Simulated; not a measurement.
## SrInSn (built on the sites of a database entry of SrAlGe): phonon inputs changed

Aim: a phonon run on SrInSn (built on the sites of a database entry of SrAlGe) at the usual settings, then tests of other inputs against it.

Main program and level: unnamed code; DFT PBE+D3(BJ), scalar-relativistic, plane waves, PAW.

This is a report of a sequence of runs, with most program output left out.

The structure was built from a prototype and need not be the compound's stable phase.

### 1. Starting point

Symmetry: P-6m2, No. 187, hexagonal system. The conventional cell has a = 4.827 Å, b = 4.827 Å, c = 4.650 Å, α = 90.00°, β = 90.00°, γ = 120.00°. Nearest to Sr lie 6 Sn at 3.63 Å and 6 In at 3.63 Å. In has 3 Sn at 2.79 Å and 6 Sr at 3.63 Å nearest. Nearest to Sn lie 3 In at 2.79 Å and 6 Sr at 3.63 Å. Farther neighbours are not listed.

As a file:

```cif
data_structure
_symmetry_space_group_name_H-M 'P-6m2'
_symmetry_Int_Tables_number 187
_cell_length_a 4.8275
_cell_length_b 4.8275
_cell_length_c 4.6502
_cell_angle_alpha 90.000
_cell_angle_beta 90.000
_cell_angle_gamma 120.000
_cell_volume 93.85
loop_
_atom_site_label
_atom_site_type_symbol
_atom_site_symmetry_multiplicity
_atom_site_Wyckoff_symbol
_atom_site_fract_x
_atom_site_fract_y
_atom_site_fract_z
_atom_site_occupancy
Sr1 Sr 1 a 0.00000 0.00000 0.00000 1
In1 In 1 f 0.66667 0.33333 0.50000 1
Sn1 Sn 1 d 0.33333 0.66667 0.50000 1
```

### 2. Modes at Γ

The cell comes from relaxations at this level that are not shown. The zone centre comes first: it holds the modes that light can see, as far as symmetry allows. No field response is asked, since the mesh shows no gap.

input.yaml reads:

```yaml
crystal:
  lattice:
    - [4.8274933998, 0.0, 0.0]
    - [-2.4137466999, 4.1807319208, 0.0]
    - [0.0, 0.0, 4.6501985837]
  atoms:
    - { symbol: Sr, position: [0.0, 0.0, 0.0] }
    - { symbol: In, position: [0.6666666667, 0.3333333333, 0.5] }
    - { symbol: Sn, position: [0.3333333333, 0.6666666667, 0.5] }
kpoints:
  mp_grid: { grid: [10, 10, 8] }
hamiltonian:
  xc: pbe
  dispersion: d3bj
scf:
  occupations: { method: methfessel_paxton, width: 0.15 }
output:
  eigenvalues: true
phonons:
  method: dfpt
```

Command:

```bash
dft run input.yaml --threads 8 --pin off --max-ram 14336MiB --backend cpu --events-out ev --progress --plain --runs-dir out
```

Elapsed: 32 s, on 8 threads of Arm Neoverse V2, shared host; peak memory 1.5 GiB.

Numbers from this step:

```yaml
volume_per_atom: 31.28 Å³
gap_on_the_k_mesh: 0 eV
sum_rule_residual_before_enforcement: 2.51e-4 eV/Å²
point_group: -6m2
highest_optical_mode_at_the_zone_centre_no_lo_to_term: 185.5 cm⁻¹
lowest_optical_zone_centre_mode: -66.53 cm⁻¹
```

Patterns of degenerate modes are one choice out of their space. Modes at Γ, with each element's share of the kinetic energy (negative means imaginary):

```csv
mode,frequency (cm⁻¹),symmetry,Sr %,In %,Sn %
1,-66.5,A2'',0,53,47
2,0.0,acoustic,27,36,37
3,0.0,acoustic,27,36,37
4,0.0,acoustic,27,36,37
5,97.3,E',73,13,14
6,97.3,E',73,13,14
7,108.7,A2'',73,11,16
8,185.5,E',0,51,49
9,185.5,E',0,51,49
```

Displacements in mode 1 (-66.5 cm⁻¹), the largest set to 1:
```
Sr1  0.00  0.00 -0.06
In2  0.00  0.00  1.00
Sn3  0.00  0.00 -0.92
```

Displacements in mode 9 (185.5 cm⁻¹), the largest set to 1:
```
Sr1  0.00 -0.01  0.00
In2  0.00  1.00  0.00
Sn3  0.00 -0.96  0.00
```

Before it was imposed, the acoustic sum rule was missed by 2.5e-4 eV/Å². Small misses are needed for a sound result but don't prove that mesh and cutoff are converged. The lowest optical mode is imaginary, 66.5i cm⁻¹, so the energy falls along it.

### 3. Response at finite wavevector

Stability and thermal properties need the whole zone. Linear response on a 2×2×2 q mesh gives force constants as far as a supercell of that size would.

Changes to input.yaml since step 2:

```diff
@@ -20 +20,9 @@
   method: dfpt
+  qmesh: [2, 2, 2]
+  temperatures: { t_max: 1000, t_step: 50 }
+  qpath:
+    path:
+      - [[0.0, 0.0, 0.0], [0.5, 0.0, 0.0], [0.33333333, 0.33333333, 0.0], [0.0, 0.0, 0.0], [0.0, 0.0, 0.5], [0.5, 0.0, 0.5], [0.33333333, 0.33333333, 0.5], [0.0, 0.0, 0.5]]
+      - [[0.5, 0.0, 0.5], [0.5, 0.0, 0.0]]
+      - [[0.33333333, 0.33333333, 0.5], [0.33333333, 0.33333333, 0.0]]
+    npoints: 10
```

Elapsed: 1.9 min, on 8 threads; peak memory 1.3 GiB.

This step gave:

- sum-rule residual before enforcement: 2.67e-4 eV/Å²
- lowest frequency on the path: -67.26 cm⁻¹
- highest frequency on the path or at a solved wavevector: 186.7 cm⁻¹
- lowest mode on the q mesh (acoustic modes at Γ apart): -67.26 cm⁻¹

Frequencies (cm⁻¹) solved at each irreducible wavevector; negative means imaginary. Frequencies by wavevector, by row:

```csv
q in reciprocal lattice units,star,mode 1,mode 2,mode 3,mode 4,mode 5,mode 6,mode 7,mode 8,mode 9
0 0 0,1,-66.5,0,0,0,97.3,97.3,108.7,185.5,185.5
0 0 -0.5,1,-67.3,52.2,52.2,62,84.3,84.3,108,185.9,185.9
0 -0.5 0,3,-48.3,35.4,40.4,74.2,83.2,102,123.4,154.5,185.1
0 -0.5 -0.5,3,-58.6,22.6,46.9,83.7,85.9,98,119.1,160.3,182.3
```

Symmetry leaves 4 wavevectors to solve. The lowest mode among them, the acoustic zeros apart, lies at q = (0, 0, -0.5) and is imaginary, 67.3i cm⁻¹, so the energy falls along it.

### 4. Test: one atom moved

The change under test: one atom moved. Away from rest the second derivatives are not those of a minimum. Against the base run the input also has no q mesh and a cap on SCF iterations.

input.yaml, the sections that differ from step 3:

```yaml
crystal:
  lattice:
    - [4.8274933998, 0.0, 0.0]
    - [-2.4137466999, 4.1807319208, 0.0]
    - [0.0, 0.0, 4.6501985837]
  atoms:
    - { symbol: Sr, position: [0.0165717472, 0.0, 0.0] }
    - { symbol: In, position: [0.6666666667, 0.3333333333, 0.5] }
    - { symbol: Sn, position: [0.3333333333, 0.6666666667, 0.5] }
scf:
  occupations: { method: methfessel_paxton, width: 0.15 }
  max_iter: 50
phonons:
  method: dfpt
# kpoints, hamiltonian, output: as in step 3
```

It took 72 s on 8 threads; peak memory 2.2 GiB.

The run finished. A setting was moved off its sound value on purpose, so it serves as a test and not as the result.

The fault put into the input: an atom off its rest position.

### 5. Test: response accuracy high

The change under test: response accuracy high. The key sets when the response loops end.

input.yaml reads:

```yaml
crystal:
  lattice:
    - [4.8274933998, 0.0, 0.0]
    - [-2.4137466999, 4.1807319208, 0.0]
    - [0.0, 0.0, 4.6501985837]
  atoms:
    - { symbol: Sr, position: [0.0, 0.0, 0.0] }
    - { symbol: In, position: [0.6666666667, 0.3333333333, 0.5] }
    - { symbol: Sn, position: [0.3333333333, 0.6666666667, 0.5] }
kpoints:
  mp_grid: { grid: [10, 10, 8] }
hamiltonian:
  xc: pbe
  dispersion: d3bj
scf:
  occupations: { method: methfessel_paxton, width: 0.15 }
output:
  eigenvalues: true
phonons:
  method: dfpt
  qmesh: [2, 2, 2]
  temperatures: { t_max: 1000, t_step: 50 }
  qpath:
    path:
      - [[0.0, 0.0, 0.0], [0.5, 0.0, 0.0], [0.33333333, 0.33333333, 0.0], [0.0, 0.0, 0.0], [0.0, 0.0, 0.5], [0.5, 0.0, 0.5], [0.33333333, 0.33333333, 0.5], [0.0, 0.0, 0.5]]
      - [[0.5, 0.0, 0.5], [0.5, 0.0, 0.0]]
      - [[0.33333333, 0.33333333, 0.5], [0.33333333, 0.33333333, 0.0]]
    npoints: 10
  response_accuracy: high
```

It took 2.4 min on 8 threads; peak memory 1.3 GiB; 18 min of CPU time.

This step gave:

```yaml
sum_rule_residual_before_enforcement: 2.39e-4 eV/Å²
```

Frequencies (cm⁻¹) solved at each irreducible wavevector; negative means imaginary. Frequencies by wavevector, by row:

(Unchanged from step 3.)

Patterns of degenerate modes are one choice out of their space. The modes at Γ (shares of kinetic energy by element, %) (negative means imaginary):

```csv
mode,frequency (cm⁻¹),symmetry,Sr %,In %,Sn %
1,-66.5,A2'',0,53,47
2,0.0,acoustic,27,36,37
3,0.0,acoustic,27,36,37
4,0.0,acoustic,27,36,37
5,97.3,E',73,13,14
6,97.3,E',73,13,14
7,108.7,A2'',73,11,16
8,185.5,E',0,51,49
9,185.5,E',0,51,49
```

With response accuracy high the modes on the same q mesh, paired by rank, move by less than 0.1 cm⁻¹.

### 6. Summary of results

* highest optical mode at the zone centre (no LO-TO term), base: 185 cm⁻¹
* lowest optical zone-centre mode, base: -66.5 cm⁻¹
* highest optical mode at the zone centre (no LO-TO term), response accuracy high: 185 cm⁻¹
* lowest optical zone-centre mode, response accuracy high: -66.5 cm⁻¹

What this shows: With one atom moved the modes at Γ move by up to 0.6 cm⁻¹, so here the doubtful setting does no harm at these points. With response accuracy high the modes on the same q mesh, paired by rank, move by less than 0.1 cm⁻¹. The base run itself has imaginary modes: it ran to its end, but the structure is not a minimum. With no gap, or one that is small against the smearing, the frequencies hang on the k mesh and the smearing, most of all near Kohn anomalies. The phonon runs are without spin polarisation, although the cell has an odd electron count. Spin-orbit coupling is left out, which can matter for the heavy elements here. A phonon run warned that its eigensolver left some bands unconverged in a pass. In the phonons the program treats the change of the C6 weights of the dispersion term with coordination only in part. The starting cell was built on a prototype and not taken from a measurement, so the phase need not exist. These are harmonic frequencies at zero temperature: anharmonic shifts, linewidths and thermal expansion are left out.

[Logs are printed without paths, hosts, clocks, repeated set-up lines and the standing remarks that a program may print on its own settings, such as how far it seeks lower states.]

[Hosts, paths, dates, database ids (printed as entryN), source tags and the programs' standing remarks are cut or masked in the printed files.]
